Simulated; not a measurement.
Computed results, one entry a study.

### Al(111) / 6.0 Å vacuum / Cd(0001) under bias

The cell holds 20 atoms: 11 Al and 9 Cd. Cell: a = 2.862 Å, b = 2.862 Å, c = 67.708 Å, α = 90.0°, β = 90.0°, γ = 120.0°. It derives from Al and Cd. Regions: left lead, 11 atoms (11 Al); right lead, 9 atoms (9 Cd). Vacuum lies along c.

```yaml
method: plane-wave DFT, PBE, PAW files; density and current solved under bias between two reservoirs (Landauer), atoms on ideal sites; PAW set soft_1 (and 1 further level or step)
program: unnamed code
settings_of_one_run: cutoff 420 eV, 8×8×1 k-mesh, Fermi-Dirac occupations, smearing width 0.1 eV, left face Al(111), right face Cd(0001), gap 6 A, plane to plane, PAW set soft 1
cost: 1 run, 5.2 min in all on 4 threads of Arm Neoverse V1, shared host (the runs of this entry)
notes: The program’s warnings: xc potential rough in thin density. On every other k-point the current differs by up to 4.0 % (at -0.6 V), a sign, though no proof, that the mesh serves.
conductance_at_0_v: 1.5e13 S/m²
current_density_at_minus_0p6_v: -9.14e12 A/m²
current_density_at_minus_0p3_v: -4.54e12 A/m²
current_density_at_0p3_v: 4.44e12 A/m²
current_density_at_0p6_v: 8.88e12 A/m²
voltage_drop_at_0p6_v: 0.594 V
```

The junction passes 8.9e12 A/m² at 0.6 V and has a conductance of 1.5e13 S/m² at 0 V. With 0.014 G0 per surface cell the junction is in the tunnelling regime.

[Logs are printed without paths, hosts, clocks, repeated set-up lines and the standing remarks that a program may print on its own settings, such as how far it seeks lower states.]

[Hosts, paths, dates, database ids (printed as entryN), source tags and the programs' standing remarks are cut or masked in the printed files.]
